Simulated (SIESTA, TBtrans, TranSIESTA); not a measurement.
# 3 layers of LiF(001) between Al(100) leads (relaxed at zero bias, lead layers held): electron transport, part 2 of 4

A study of how the conductance of 3 layers of LiF(001) between Al(100) leads (relaxed at zero bias, lead layers held) changes with the level of theory. The current runs along the third cell vector; the first and last atoms are layers of the leads.

SIESTA 5.4.2, TranSIESTA 5.4.2 and TBtrans 5.4.2; PBE, numerical atomic orbitals (DZP), PseudoDojo norm-conserving files converted to PSML; other levels are named step by step (the session's first sound run).

So far. Step 2 (Relaxing the channel): The path lists 4 of the run's 5 geometries; the energy of the last one is missing from the table. From the first geometry to the last the energy changes by -0.0262 eV. Step 3 (One principal layer of the lead): SIESTA lists orbital radii in bohr. The longest on the lead's atoms, 7.97 bohr, is 4.22 Å, so two such orbitals overlap up to 8.43 Å; the nearest atoms of layers two apart are 10.30 Å apart.

### 4. The junction at zero bias

This step: PBE, numerical atomic orbitals (DZP), PseudoDojo norm-conserving files converted to PSML; open system by non-equilibrium Green functions (TranSIESTA 5.4.2).

System of this step: 3 layers of LiF(001) between Al(100) leads as built, then relaxed. The cell holds 19 atoms: 13 Al, 3 F and 3 Li. Its edges and angles: a = 2.857 Å, b = 2.857 Å, c = 33.500 Å, α = 90.0°, β = 90.0°, γ = 90.0°. Regions: left electrode layer, 4 atoms (4 Al); scattering region, 11 atoms (5 Al, 3 F and 3 Li); right electrode layer, 4 atoms (4 Al). The structure's axis is c.

The scattering region is made self-consistent with the leads attached; the density comes from a contour in the complex plane, and the charge is free to flow in or out.

File DEV.fdf:

```
SystemLabel DEV
NumberOfAtoms 19
NumberOfSpecies 3
%block ChemicalSpeciesLabel
  1 13 Al
  2 9 F
  3 3 Li
%endblock ChemicalSpeciesLabel
LatticeConstant 1.0 Ang
%block LatticeVectors
  2.856711 0.000000 0.000000
  0.000000 2.856711 0.000000
  0.000000 0.000000 33.500000
%endblock LatticeVectors
AtomicCoordinatesFormat Ang
%block AtomicCoordinatesAndAtomicSpecies
  0.000000 0.000000 1.010000 1
  1.428356 1.428356 3.030000 1
  0.000000 0.000000 5.050000 1
  1.428356 1.428356 7.070000 1
  0.000000 0.000000 9.114569 1
  1.428356 1.428356 11.144045 1
  1.428356 1.428356 13.758245 2
  0.000000 0.000000 13.751056 3
  0.000000 0.000000 15.739148 2
  1.428356 1.428356 15.739056 3
  1.428356 1.428356 17.720485 2
  0.000000 0.000000 17.728286 3
  1.428356 1.428356 20.342967 1
  0.000000 0.000000 22.386142 1
  1.428356 1.428356 24.450554 1
  0.000000 0.000000 26.430000 1
  1.428356 1.428356 28.450000 1
  0.000000 0.000000 30.470000 1
  1.428356 1.428356 32.490000 1
%endblock AtomicCoordinatesAndAtomicSpecies
XC.Functional GGA
XC.Authors PBE
PAO.BasisSize DZP
PAO.EnergyShift 0.01 Ry
PAO.SplitNorm 0.15
Mesh.Cutoff 300 Ry
ElectronicTemperature 300 K
Spin non-polarized
MaxSCFIterations 200
SCF.MustConverge true
SCF.DM.Tolerance 0.002
SCF.H.Tolerance 0.03 eV
TS.SCF.DM.Tolerance 0.0001
TS.SCF.H.Tolerance 2.205e-04 Ry
SCF.Mixer.Method Pulay
SCF.Mixer.Weight 0.05
SCF.Mixer.History 10
WriteMullikenPop 1
PAO.Polarization.NonPerturbative true
%block kgrid.MonkhorstPack
  10 0 0 0.0
  0 10 0 0.0
  0 0 2 0.0
%endblock kgrid.MonkhorstPack
%block TS.Elecs
  Left
  Right
%endblock TS.Elecs
%block TS.Elec.Left
  HS ELEC.TSHS
  DM-init bulk
  chemical-potential Left
  semi-inf-direction -A3
  electrode-position 1
  bulk true
  Eta 0.0001 eV
  Out-of-core true
  tbt.Out-of-core false
%endblock TS.Elec.Left
%block TS.Elec.Right
  HS ELEC.TSHS
  DM-init bulk
  chemical-potential Right
  semi-inf-direction +A3
  electrode-position end -1
  bulk true
  Eta 0.0001 eV
  Out-of-core true
  tbt.Out-of-core false
%endblock TS.Elec.Right
%block TS.ChemPots
  Left
  Right
%endblock TS.ChemPots
%block TS.ChemPot.Left
  mu V/2
  contour.eq
    begin
      C-Left
      T-Left
    end
%endblock TS.ChemPot.Left
%block TS.Contour.C-Left
  part circle
  from -70.0 eV + V/2 to -10 kT + V/2
  points 40
  method g-legendre
%endblock TS.Contour.C-Left
%block TS.Contour.T-Left
  part tail
  from prev to inf
  points 10
  method g-fermi
%endblock TS.Contour.T-Left
%block TS.ChemPot.Right
  mu -V/2
  contour.eq
    begin
      C-Right
      T-Right
    end
%endblock TS.ChemPot.Right
%block TS.Contour.C-Right
  part circle
  from -70.0 eV - V/2 to -10 kT - V/2
  points 40
  method g-legendre
%endblock TS.Contour.C-Right
%block TS.Contour.T-Right
  part tail
  from prev to inf
  points 10
  method g-fermi
%endblock TS.Contour.T-Right
TS.Elecs.Neglect.Principal true
TS.Contours.Eq.Pole 2.5 eV
%block TS.Contours.nEq
  neq
%endblock TS.Contours.nEq
%block TS.Contour.nEq.neq
  part line
  from -|V|/2 - 5 kT to |V|/2 + 5 kT
  delta 0.02 eV
  method mid-rule
%endblock TS.Contour.nEq.neq
Diag.ParallelOverK true
SaveElectrostaticPotential true
DM.UseSaveDM true
SolutionMethod transiesta
TS.Voltage 0 eV
TS.SCF.dQ.Converge false
TS.Contours.nEq.Eta 0.005 eV
```

Command:

```
$ OMP_NUM_THREADS=1 mpirun -n 4 siesta DEV.fdf > dzp.scf0.out
```

Output:

```text
[set-up: chosen lines alone; mixer, timer, moment and ruler lines and repeats of a warning are left out throughout]
                           *  WELCOME TO SIESTA  *
reinit: Reading from file DEV.fdf
reinit: System Label: DEV
Semicore shell(s) with  2 electrons included in the valence for Li
# WARNING: This information might be incomplete!
siesta: System type = bulk
initatomlists: Number of atoms, orbitals, and projectors:     19   226   297
redata: Spin configuration                          = none
redata: Mesh Cutoff                                 =   300.0000 Ry
redata: Max. number of SCF Iter                     =      200
Total number of electrons:    69.000000
siesta: k-grid: Number of k-points = 116
Electrode: Left has very few k-points in the semi-infinite direction, at least 20 is recommended.
ts: Voltage                                         =    0.0000 Volts
ts: Electronic temperature                          =  300.000000 K
ts: Solution method                                 =    BTD
ts:           >> Electrodes <<
ts: >> Left
ts:   Semi-infinite direction for electrode         = negative wrt. E3
ts:   Chemical shift                                =    0.000000 eV
ts:   Electronic temperature                        =  300.000000 K
ts:   Bulk H, S in electrode region                 =    T
ts: >> Right
ts:   Semi-infinite direction for electrode         = positive wrt. E3
ts:   Chemical shift                                =    0.000000 eV
ts:   Electronic temperature                        =  300.000000 K
ts:   Bulk H, S in electrode region                 =    T
ts:            >> Residual contour <<
ts:    Number of poles                              =   16
ts:          >> Equilibrium contour <<
 Left principal cell is perfect!
 Right principal cell is perfect!
Attempting to read DM, EDM from TSDE file... Failed...
Attempting to read DM from file... Failed...
transiesta: Initialization run using siesta
InitMesh: MESH = 30 x 30 x 360 = 324000
InitMesh: Mesh cutoff (required, used) =   300.000   304.798 Ry
[...]
iscf     Eharris(eV)        E_KS(eV)     FreeEng(eV)     dDmax    Ef(eV) dHmax(eV)
   scf:    1    -3375.929825    -3422.784479    -3422.797788  1.268788 -4.578925 32.412097
   scf:    2    -3367.297455    -3409.318259    -3409.331776  0.063095 -4.234404 63.850743
   scf:    3    -3422.508371    -3425.507641    -3425.518678  0.039959 -4.612074 14.393669
   scf:    4    -3421.630534    -3424.431042    -3424.442678  0.014412 -4.600422 17.690422
   scf:    5    -3425.571517    -3425.676368    -3425.687952  0.011546 -4.601771 15.482558
   scf:    6    -3426.553270    -3426.312036    -3426.324363  0.021529 -4.571246  3.413250
   scf:    7    -3426.452763    -3426.423313    -3426.436123  0.018256 -4.639828  1.379071
   scf:    8    -3426.447292    -3426.437234    -3426.450012  0.004163 -4.654988  0.888770
   scf:    9    -3426.363877    -3426.426619    -3426.439213  0.010971 -4.678128  2.614095
   scf:   10    -3426.457358    -3426.455189    -3426.467939  0.003688 -4.680192  0.329883
   scf:   11    -3426.362775    -3426.425559    -3426.438634  0.008085 -4.704080  3.060632
   scf:   12    -3426.470956    -3426.453992    -3426.467003  0.006823 -4.730991  1.344320
   scf:   13    -3426.460282    -3426.459665    -3426.472592  0.001742 -4.733113  0.196728
   scf:   14    -3426.459907    -3426.459789    -3426.472740  0.001369 -4.738300  0.153407
   scf:   15    -3426.460091    -3426.459958    -3426.472971  0.003506 -4.750603  0.076148
   scf:   16    -3426.459947    -3426.459957    -3426.472994  0.001592 -4.756520  0.045422
   scf:   17    -3426.459930    -3426.459944    -3426.472991  0.000800 -4.759796  0.036373
   scf:   18    -3426.459987    -3426.459966    -3426.473009  0.000391 -4.761302  0.025685
SCF Convergence by DM+H criterion
max |DM_out - DM_in|         :     0.0003907276
max |H_out - H_in|      (eV) :     0.0256853336
SCF cycle converged after 18 iterations
[...]
*  WELCOME TO TRANSIESTA  *
[...]
transiesta: Initializing bulk DM in electrodes.
[...]
transiesta: Charge distribution, target =     69.00000
Total charge                  [Q]  :     69.02114
Device                        [D]  :     44.10000
Left                          [E1] :    10.99007
Left                 / device [C1] :     0.90977
Right                         [E2] :    10.99007
Right                / device [C2] :     1.02129
Other                         [O]  :      1.00993
Excess charge                [dQ]  :  2.11358E-02
ts-q:         D        E1        C1        E2        C2         dQ
ts-q:    44.389    10.990     0.103    10.990     1.072 -0.446E+00
[...]
iscf     Eharris(eV)        E_KS(eV)     FreeEng(eV)     dDmax    Ef(eV) dHmax(eV)
ts-scf:    1    -3567.209872    -3645.017538    -3645.017538  0.252223 -4.761302 59.809529
ts-q:   105.506    10.990     1.340    10.990  -116.005 -0.552E+02
ts-scf:    2   296653.175046    90065.155974    90065.155974543.563314 -4.761302**********
ts-q:    48.812    10.990     1.415    10.990     1.457  0.567E+01
[... further lines left out ...]
ts-q:    44.118    10.990     0.947    10.990     0.878 -0.675E-01
ts-scf:   22    -3686.884641    -3685.765908    -3685.765908  0.015405 -4.761302  2.044903
ts-q:    44.136    10.990     0.959    10.990     0.902 -0.134E-01
ts-scf:   23    -3687.021728    -3686.411972    -3686.411972  0.011266 -4.761302  0.577577
ts-q:    44.142    10.990     0.963    10.990     0.921  0.157E-01
ts-scf:   24    -3687.078013    -3686.756907    -3686.756907  0.006478 -4.761302  0.672927
ts-q:    44.138    10.990     0.962    10.990     0.913  0.300E-02
ts-scf:   25    -3686.474761    -3686.615264    -3686.615264  0.003128 -4.761302  0.107105
ts-q:    44.141    10.990     0.964    10.990     0.919  0.145E-01
ts-scf:   26    -3686.867580    -3686.743984    -3686.743984  0.002074 -4.761302  0.473779
ts-q:    44.134    10.990     0.955    10.990     0.909 -0.120E-01
ts-scf:   27    -3686.142307    -3686.441903    -3686.441903  0.004047 -4.761302  0.317436
ts-q:    44.137    10.990     0.960    10.990     0.912 -0.796E-03
ts-scf:   28    -3686.696833    -3686.571528    -3686.571528  0.002017 -4.761302  0.029949
ts-q:    44.136    10.990     0.959    10.990     0.912 -0.283E-02
ts-scf:   29    -3686.526100    -3686.548586    -3686.548586  0.000502 -4.761302  0.081768
ts-q:    44.136    10.990     0.960    10.990     0.911 -0.246E-02
ts-scf:   30    -3686.557172    -3686.552973    -3686.552973  0.000327 -4.761302  0.005463
ts-q:    44.136    10.990     0.960    10.990     0.911 -0.231E-02
ts-scf:   31    -3686.556448    -3686.554733    -3686.554733  0.000056 -4.761302  0.025434
ts-q:    44.136    10.990     0.960    10.990     0.911 -0.281E-02
ts-scf:   32    -3686.543266    -3686.548932    -3686.548932  0.000153 -4.761302  0.004466
ts-q:    44.136    10.990     0.960    10.990     0.911 -0.274E-02
ts-scf:   33    -3686.550529    -3686.549741    -3686.549741  0.000042 -4.761302  0.001393
SCF Convergence by DM+H criterion
max |DM_out - DM_in|         :     0.0000420960
max |H_out - H_in|      (eV) :     0.0013927728
     Q(TS) - Q(dev)          :    -0.0027358048
SCF cycle converged after 33 iterations
[...]
siesta: E_KS(eV) =            -3426.5143
[...]
Max    0.286496    constrained
[...]
Max    0.193938    constrained
[...]
transiesta: Charge distribution, target =     69.00000
Total charge                  [Q]  :     68.99726
Device                        [D]  :     44.13634
Left                          [E1] :    10.99007
Left                 / device [C1] :     0.95991
Right                         [E2] :    10.99007
Right                / device [C2] :     0.91095
Other                         [O]  :      1.00993
Excess charge                [dQ]  : -2.73580E-03
[...]
siesta: Final energy (eV):
siesta:  Band Struct. =   -1035.011752
siesta:       Kinetic =    2056.132262
siesta:       Hartree =    9200.637151
siesta:         Edftu =       0.000000
siesta:       Eso     =       0.000000
siesta:    Ext. field =       0.000000
siesta:         Exch. =    -887.859416
siesta:         Corr. =     -88.453559
siesta:     Bulk bias =       0.000000
siesta:   Exch.-corr. =    -976.312975
siesta:  Ion-electron =  -20420.958158
siesta:       Ion-ion =    6713.987469
siesta:       Ekinion =       0.000000
siesta: D3 dispersion =       0.000000
siesta:         Total =   -3426.514251
ts:         E-dN  =       0.000000
ts:     Band Stru =    -822.102853
ts:       Kinetic =    1878.942585
ts:      Ion-elec =  -20503.803971
ts:         Total =   -3686.549741
siesta:         Fermi =      -4.761302
siesta: Atomic forces (eV/Ang):
siesta:      1    0.000001    0.000001   -0.000529
siesta:      2   -0.000001   -0.000001    0.016114
siesta:      3    0.000002   -0.000001   -0.072904
siesta:      4   -0.000001    0.000000   -0.286496
siesta:      5    0.000001    0.000004    0.065305
siesta:      6   -0.000000   -0.000003    0.048032
siesta:      7   -0.000001    0.000001    0.017029
siesta:      8    0.000001   -0.000000    0.037242
siesta:      9    0.000001    0.000001    0.001293
siesta:     10   -0.000000   -0.000001    0.005531
siesta:     11   -0.000001    0.000001   -0.017867
siesta:     12    0.000001   -0.000000   -0.033395
siesta:     13   -0.000000   -0.000003   -0.003633
siesta:     14    0.000001    0.000002    0.010360
siesta:     15   -0.000001    0.000002    0.193938
siesta:     16    0.000001   -0.000001   -0.060872
siesta:     17   -0.000001   -0.000001    0.101167
siesta:     18    0.000001    0.000001   -0.010735
siesta:     19   -0.000001   -0.000001   -0.005494
siesta: ----------------------------------------
siesta:    Tot    0.000001    0.000001    0.004085
[...]
WARNING: BASIS_ENTHALPY and BASIS_HARRIS_ENTHALPY files are deprecated. They will be removed in future releases.
[...]
Mulliken Atomic Populations:
Atom #   charge [q] valence [e]  Species
     1     0.000000    3.000000  Al
     2    -0.000374    3.000374  Al
     3     0.008057    2.991943  Al
     4     0.017330    2.982670  Al
     5    -0.043700    3.043700  Al
     6     0.078549    2.921451  Al
     7    -0.335234    7.335234  F
     8     0.289497    2.710503  Li
     9    -0.395503    7.395503  F
    10     0.370479    2.629521  Li
    11    -0.336034    7.336034  F
    12     0.290422    2.709578  Li
    13     0.073173    2.926827  Al
    14    -0.079851    3.079851  Al
    15     0.016435    2.983565  Al
    16     0.054311    2.945689  Al
    17    -0.004710    3.004710  Al
    18    -0.000111    3.000111  Al
    19    -0.000000    3.000000  Al
--------------------
 Total     0.002736
[...]
Job completed
Job completed
```

Wall time 8.5 min (4 MPI ranks of Arm Neoverse N1, shared host); peak memory 1.2 GiB.

This step gave:

- orbitals: 226
- excess charge of the open region: -0.00274 e

The open region is not held to a fixed charge; it ends 0.0027 electron under neutrality, which is small.

(Part 2 of 4 ends here.)

[Logs are printed without paths, hosts, clocks, repeated set-up lines and the standing remarks that a program may print on its own settings, such as how far it seeks lower states.]

[Hosts, paths, dates, database ids (printed as entryN), source tags and the programs' standing remarks are cut or masked in the printed files.]

[The hand estimate by Mott's formula is printed only where it lies within 25 % of the full integral.]
